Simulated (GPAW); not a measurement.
# Work function of WGe2As4 monolayer at several levels

Wanted: work functions and dipole of WGe2As4 monolayer, with the cost of each level. Where a layer proves gapped, the work function hangs on where the smearing puts the Fermi level, and the band edges take its place.

Method: GPAW, PAW setups; layer in a repeated cell with vacuum, relaxation of atoms and in-plane cell, in the first sound run; inputs show where later runs differ, in GPAW 26.7.0.

Report form: the programs' logs are mostly left out.

### Step 1. Starting point

The cell holds 7 atoms: 4 As, 2 Ge and 1 W. Cell: a = 3.730 Å, b = 3.730 Å, c = 27.378 Å, α = 90.0°, β = 90.0°, γ = 120.0°. Vacuum lies along c.

### Step 2. Relaxing the atoms

The atoms are relaxed first, since the surface dipole, and with it the work function, follows the positions of the outer layers.

File run.py:

```python
import json
import numpy as np
from ase import Atoms
from ase.filters import FrechetCellFilter
from ase.optimize import BFGS
from gpaw import GPAW, PW

slab = Atoms(
    ['As', 'Ge', 'As', 'W', 'As', 'Ge', 'As'],
    positions=[
        [0.00000, 0.00000, 9.00000],
        [-0.00000, 2.15352, 9.86300],
        [-0.00000, 2.15352, 12.18300],
        [0.00000, 0.00000, 13.68924],
        [-0.00000, 2.15352, 15.19547],
        [-0.00000, 2.15352, 17.51547],
        [0.00000, 0.00000, 18.37847]],
    cell=[[3.73, 0.0, 0.0], [-1.865, 3.23027, 0.0], [0.0, 0.0, 27.3785]],
    pbc=[True, True, True])

slab.calc = GPAW(mode=PW(600), xc='PBE', kpts={'size': (9, 9, 1), 'gamma': True},
                 occupations={'name': 'fermi-dirac', 'width': 0.05}, nbands='200%',
                 convergence={'density': 1e-05}, maxiter=200,
                 symmetry={'tolerance': 1e-3}, txt='slab.txt')
result = {}
# The in-plane cell is free; stress needs a cell that repeats along all three vectors
path = []
opt = BFGS(FrechetCellFilter(slab, mask=[1, 1, 0, 0, 0, 1]), maxstep=0.2)
opt.attach(lambda: path.append((slab.get_potential_energy(), slab.positions.tolist(), slab.get_forces().tolist())))
result['relaxed'] = bool(opt.run(fmax=0.02, steps=45))
result['path'] = path
result['cell'] = slab.cell.tolist()
print('in-plane lattice', slab.cell.cellpar().round(4)[[0, 1, 5]])
energy = slab.get_potential_energy()
fermi = slab.calc.get_fermi_level()
v = slab.calc.get_electrostatic_potential().mean((0, 1)) - fermi
n = slab.calc.get_pseudo_density().mean((0, 1))
L = slab.cell[2, 2]
z = np.arange(len(v)) * L / len(v)
low, high = slab.positions[:, 2].min(), slab.positions[:, 2].max()
below, above = np.interp([low - 6.8, high + 6.8], z, v)
slopes = [np.interp(x, z, np.gradient(v, z)) for x in (low - 6.8, high + 6.8)]
eps = np.array([[slab.calc.get_eigenvalues(k, s) for k in range(len(slab.calc.get_ibz_k_points()))]
                for s in range(slab.calc.get_number_of_spins())]) - fermi
top, bottom = eps[eps < 0].max(), eps[eps > 0].min()
dipole = slab.get_dipole_moment()[2]
print(f'energy {energy:.4f} eV, Fermi level {fermi:.4f} eV, dipole {dipole:.5f} e A')
print(f'potential 6.8 A off the faces, from the Fermi level: lower {below:.4f} eV, upper {above:.4f} eV')
print(f'slope of the potential there: lower {slopes[0]:.5f}, upper {slopes[1]:.5f} eV/A')
print(f'nearest levels on the mesh: {top:.4f} and {bottom:.4f} eV')
print('magnetic moment', round(slab.get_magnetic_moment(), 3))
result.update(energy=energy, fermi=fermi, dipole=dipole, below=below, above=above, slopes=slopes, edges=[top, bottom],
              z=z.tolist(), v=v.tolist(), n=n.tolist(), positions=slab.positions.tolist(),
              forces=slab.get_forces(apply_constraint=False).tolist(), moments=slab.get_magnetic_moments().tolist())
json.dump(result, open('result.json', 'w'))
```

Started as:

```
$ OMP_NUM_THREADS=1 OPENBLAS_NUM_THREADS=1 python run.py
```

The job ended after 53 min (1 thread of Arm Neoverse V1, shared host; peak memory 0.81 GiB).

This step gave:

```yaml
dipole_along_the_normal: 9.24e-4 e·Å
levels_nearest_the_fermi_level_on_the_mesh: -0.2977, 0.2768 eV from the Fermi level
```

The electrostatic potential energy of an electron (without an applied field's), less the Fermi level, planar mean oscillates, so the rows of the table below give means over windows of 1.8 Å about each position, cut where the curve ends. Its maxima inside the range that stand out by 2 % of the span (Å: eV): 9.2: -8.97, 11.0: 1.91, 12.8: -6.66, 14.5: -6.66, 16.3: 1.92, 18.2: -8.97. Its minima: 8.6: -14.0, 9.8: -13.6, 12.2: -12.9, 13.7: -17.4, 15.1: -12.9, 17.6: -13.6, 18.7: -14.0.

The electrostatic potential energy of an electron (without an applied field's), less the Fermi level, planar mean by z; means over each step:

```
z (Å)  electrostatic potential energy of an electron (without an applied field's), less the Fermi level, planar mean (eV)
 0.90                                                                                                                4.61
 2.70                                                                                                                4.61
 4.50                                                                                                                4.61
 6.30                                                                                                                4.43
 8.10                                                                                                               -5.29
 9.90                                                                                                               -7.60
11.70                                                                                                               -4.79
13.50                                                                                                               -11.5
15.30                                                                                                               -6.69
17.10                                                                                                               -5.25
18.90                                                                                                               -7.89
20.70                                                                                                                4.09
22.50                                                                                                                4.61
24.30                                                                                                                4.61
26.10                                                                                                                4.61
```

The pseudo valence density, planar mean oscillates, so the rows of the table below give means over windows of 1 Å about each position, cut where the curve ends. Its maxima inside the range that stand out by 2 % of the span (Å: e/Å³): 8.2: 0.247, 9.2: 0.415, 10.3: 0.219, 11.8: 0.245, 13.7: 1.15, 15.6: 0.245, 17.1: 0.219, 18.1: 0.415, 19.2: 0.247. Its minima: 8.6: 0.171, 9.8: 0.0607, 11.0: 0.112, 12.1: 0.174, 15.2: 0.174, 16.4: 0.112, 17.6: 0.0607, 18.8: 0.171.

Table of pseudo valence density, planar mean by z; means over each step:

z (Å), pseudo valence density, planar mean (e/Å³) and a bar:
```
        4       0.00 
        5       0.00 
        6       0.00 
        7       0.03 #
        8       0.19 #######
        9       0.32 ############
       10       0.16 ######
       11       0.14 #####
       12       0.22 ########
       13       0.53 ####################
       14       0.79 ##############################
       15       0.28 ##########
       16       0.17 ######
       17       0.16 ######
       18       0.28 ###########
       19       0.23 #########
       20       0.08 ###
       21       0.01 
       22       0.00 
       23       0.00
```

The relaxation lowered the energy of the cell by 1.21 eV (energies extrapolated to zero smearing; the optimiser's log prints free energies). The largest force left on a free atom is 0.0070 eV/Å.

### Step 3. The slab's potential

With the geometry fixed, the planar mean of the potential gives the vacuum level on each side.

This step: GPAW, PAW setups; slab in vacuum (GPAW 26.7.0).

The cell differs from the one that the last finished run ended in (c 27.378 → 28.231 Å).

Changes to run.py since step 2:

```diff
@@ -3,4 +3,2 @@
 from ase import Atoms
-from ase.filters import FrechetCellFilter
-from ase.optimize import BFGS
 from gpaw import GPAW, PW
@@ -10,25 +8,18 @@
     positions=[
-        [0.00000, 0.00000, 9.00000],
-        [-0.00000, 2.15352, 9.86300],
-        [-0.00000, 2.15352, 12.18300],
-        [0.00000, 0.00000, 13.68924],
-        [-0.00000, 2.15352, 15.19547],
-        [-0.00000, 2.15352, 17.51547],
-        [0.00000, 0.00000, 18.37847]],
-    cell=[[3.73, 0.0, 0.0], [-1.865, 3.23027, 0.0], [0.0, 0.0, 27.3785]],
-    pbc=[True, True, True])
+        [-0.00000, 0.00000, 9.00000],
+        [-0.00000, 2.12788, 10.18517],
+        [-0.00000, 2.12788, 12.65129],
+        [-0.00000, 0.00000, 14.11543],
+        [-0.00000, 2.12788, 15.57956],
+        [-0.00000, 2.12788, 18.04568],
+        [0.00000, -0.00000, 19.23085]],
+    cell=[[3.68559, -0.0, 0.0], [-1.8428, 3.19181, 0.0], [0.0, 0.0, 28.2308]],
+    pbc=[True, True, False])
 
-slab.calc = GPAW(mode=PW(600), xc='PBE', kpts={'size': (9, 9, 1), 'gamma': True},
+slab.calc = GPAW(mode=PW(400), xc='PBE', kpts={'size': (9, 9, 1), 'gamma': True},
                  occupations={'name': 'fermi-dirac', 'width': 0.05}, nbands='200%',
                  convergence={'density': 1e-05}, maxiter=200,
+                 poissonsolver={'dipolelayer': 'xy'},
                  symmetry={'tolerance': 1e-3}, txt='slab.txt')
 result = {}
-# The in-plane cell is free; stress needs a cell that repeats along all three vectors
-path = []
-opt = BFGS(FrechetCellFilter(slab, mask=[1, 1, 0, 0, 0, 1]), maxstep=0.2)
-opt.attach(lambda: path.append((slab.get_potential_energy(), slab.positions.tolist(), slab.get_forces().tolist())))
-result['relaxed'] = bool(opt.run(fmax=0.02, steps=45))
-result['path'] = path
-result['cell'] = slab.cell.tolist()
-print('in-plane lattice', slab.cell.cellpar().round(4)[[0, 1, 5]])
 energy = slab.get_potential_energy()
```

Wall time 93 s (1 thread); peak memory 0.27 GiB.

Numbers from this step:

* dipole along the normal: 0.002862 e·Å
* levels nearest the Fermi level on the mesh: -0.2976, 0.2767 eV from the Fermi level
* upper work function: 4.602 eV
* lower work function: 4.620 eV
* upper ionisation energy: 4.899 eV

The electrostatic potential energy of an electron (without an applied field's), less the Fermi level, planar mean oscillates, so the rows of the table below give means over windows of 1.78 Å about each position, cut where the curve ends. Its maxima inside the range that stand out by 2 % of the span (Å: eV): 9.6: -8.94, 11.4: 1.90, 13.3: -6.62, 15.0: -6.63, 16.8: 1.89, 18.6: -8.95. Its minima: 9.0: -14.0, 10.1: -13.6, 12.7: -12.9, 14.1: -17.4, 15.6: -12.9, 18.1: -13.6, 19.2: -14.0.

Table of electrostatic potential energy of an electron (without an applied field's), less the Fermi level, planar mean by z; means over each step:

z (Å), electrostatic potential energy of an electron (without an applied field's), less the Fermi level, planar mean (eV) and a bar from the least value:
```
     0.89        4.6 ##############################
     2.67        4.6 ##############################
     4.45        4.6 ##############################
     6.23        4.6 ##############################
     8.01       -0.4 #####################
     9.79      -11.1 #
    11.57       -1.5 ###################
    13.35      -11.4 
    15.13      -10.2 ##
    16.91       -1.4 ###################
    18.69      -11.6 
    20.47        1.7 #########################
    22.25        4.6 ##############################
    24.03        4.6 ##############################
    25.81        4.6 ##############################
    27.59        4.6 ##############################
```

The pseudo valence density, planar mean oscillates, so the rows of the table below give means over windows of 1.05 Å about each position, cut where the curve ends. Its maxima inside the range that stand out by 2 % of the span (Å: e/Å³): 8.6: 0.252, 9.6: 0.419, 10.7: 0.222, 12.1: 0.236, 14.2: 1.10, 16.1: 0.236, 17.6: 0.222, 18.6: 0.419, 19.7: 0.252. Its minima: 9.0: 0.172, 10.2: 0.0596, 11.3: 0.114, 12.5: 0.178, 15.7: 0.178, 16.9: 0.114, 18.0: 0.0596, 19.2: 0.172.

Table of pseudo valence density, planar mean by z; means over each step:

```
z (Å)  pseudo valence density, planar mean (e/Å³)
 4.73                                      1.8e-5
 5.78                                      3.2e-4
 6.83                                     0.00602
 7.88                                      0.0920
 8.93                                       0.245
 9.98                                       0.243
11.03                                       0.154
12.08                                       0.191
13.13                                       0.371
14.18                                       0.859
15.23                                       0.328
16.28                                       0.182
17.33                                       0.157
18.38                                       0.266
19.43                                       0.228
20.48                                      0.0717
21.53                                     0.00437
22.58                                      2.3e-4
23.63                                      1.3e-5
```

The layer is gapped, so the Fermi level lies somewhere inside the gap, set by smearing and numerics, and these work functions are no property of the material; the band edges below the vacuum level are. The potential is flat to 1.8e-4 eV/Å where it is read, so the vacuum is wide enough.

### Step 4. Self-consistent run: xc = "revPBE"

The same geometry under revPBE, to see how far the functional moves the levels against the vacuum.

Changes to run.py since step 3:

```diff
@@ -18,3 +18,3 @@
 
-slab.calc = GPAW(mode=PW(400), xc='PBE', kpts={'size': (9, 9, 1), 'gamma': True},
+slab.calc = GPAW(mode=PW(400), xc='revPBE', kpts={'size': (9, 9, 1), 'gamma': True},
                  occupations={'name': 'fermi-dirac', 'width': 0.05}, nbands='200%',
```

The job ended after 89 s (1 thread; peak memory 0.27 GiB).

Numbers from this step:

| Property | Result |
| --- | --- |
| dipole along the normal | 0.002855 e·Å |
| levels nearest the Fermi level on the mesh | -0.3009, 0.2773 eV from the Fermi level |
| upper work function | 4.502 eV |
| lower work function | 4.521 eV |
| upper ionisation energy | 4.803 eV |

The electrostatic potential energy of an electron (without an applied field's), less the Fermi level, planar mean oscillates, so the rows of the table below give means over windows of 1.78 Å about each position, cut where the curve ends. Its maxima inside the range that stand out by 2 % of the span (Å: eV): 9.6: -9.03, 11.4: 1.80, 13.3: -6.70, 15.0: -6.70, 16.8: 1.79, 18.6: -9.04. Its minima: 9.0: -14.0, 10.1: -13.7, 12.7: -13.0, 14.1: -17.5, 15.6: -13.0, 18.1: -13.7, 19.2: -14.1.

Table of electrostatic potential energy of an electron (without an applied field's), less the Fermi level, planar mean by z; means over each step:

z (Å), electrostatic potential energy of an electron (without an applied field's), less the Fermi level, planar mean (eV) and a bar from the least value:
```
     0.89        4.5 ##############################
     2.67        4.5 ##############################
     4.45        4.5 ##############################
     6.23        4.5 ##############################
     8.01       -0.5 #####################
     9.79      -11.2 #
    11.57       -1.6 ###################
    13.35      -11.5 
    15.13      -10.3 ###
    16.91       -1.5 ###################
    18.69      -11.6 
    20.47        1.6 #########################
    22.25        4.5 ##############################
    24.03        4.5 ##############################
    25.81        4.5 ##############################
    27.59        4.5 ##############################
```

The pseudo valence density, planar mean oscillates, so the rows of the table below give means over windows of 1.05 Å about each position, cut where the curve ends. Its maxima inside the range that stand out by 2 % of the span (Å: e/Å³): 8.6: 0.251, 9.6: 0.419, 10.7: 0.222, 12.1: 0.235, 14.2: 1.10, 16.1: 0.235, 17.6: 0.222, 18.6: 0.419, 19.7: 0.251. Its minima: 9.0: 0.173, 10.2: 0.0603, 11.3: 0.114, 12.5: 0.178, 15.7: 0.178, 16.9: 0.114, 18.0: 0.0604, 19.2: 0.173.

Pseudo valence density, planar mean against z; means over each step:

z (Å), pseudo valence density, planar mean (e/Å³) and a bar:
```
     4.73       0.00 
     5.78       0.00 
     6.83       0.01 
     7.88       0.09 ###
     8.93       0.25 #########
     9.98       0.24 ########
    11.03       0.15 #####
    12.08       0.19 #######
    13.13       0.37 #############
    14.18       0.86 ##############################
    15.23       0.33 ###########
    16.28       0.18 ######
    17.33       0.16 #####
    18.38       0.27 #########
    19.43       0.23 ########
    20.48       0.07 ###
    21.53       0.00 
    22.58       0.00 
    23.63       0.00
```

Force by atom:

```
atom  x (eV/Å)  y (eV/Å)  z (eV/Å)   size
 As1     0.000     0.000    -0.113  0.113
 Ge2     0.000     0.000     0.016  0.016
 As3     0.000     0.000    -0.045  0.045
  W4     0.000     0.000     0.000  0.000
 As5     0.000     0.000     0.045  0.045
 Ge6     0.000     0.000    -0.016  0.016
 As7     0.000     0.000     0.113  0.113
```

The highest filled level lies 0.301 eV under the Fermi level, so the ionisation energy from the upper face is 4.502 + 0.301 = 4.803 eV, against 4.899 eV in the base run.

### Step 5. Self-consistent run: xc = "LDA"

The same geometry under LDA, to see how far the functional moves the levels against the vacuum.

Changes to run.py since step 4:

```diff
@@ -18,3 +18,3 @@
 
-slab.calc = GPAW(mode=PW(400), xc='revPBE', kpts={'size': (9, 9, 1), 'gamma': True},
+slab.calc = GPAW(mode=PW(400), xc='LDA', kpts={'size': (9, 9, 1), 'gamma': True},
                  occupations={'name': 'fermi-dirac', 'width': 0.05}, nbands='200%',
```

It took 93 s on 1 thread; peak memory 0.27 GiB.

This step gave:

* dipole along the normal: 0.002884 e·Å
* levels nearest the Fermi level on the mesh: -0.2808, 0.2730 eV from the Fermi level
* upper work function: 4.861 eV
* lower work function: 4.879 eV
* upper ionisation energy: 5.142 eV

The highest filled level lies 0.281 eV under the Fermi level, so the ionisation energy from the upper face is 4.861 + 0.281 = 5.142 eV, against 4.899 eV in the base run.

[end of part 1 of 2]

[Logs are printed without paths, hosts, clocks, repeated set-up lines and the standing remarks that a program may print on its own settings, such as how far it seeks lower states.]

[Hosts, paths, dates, database ids (printed as entryN), source tags and the programs' standing remarks are cut or masked in the printed files.]
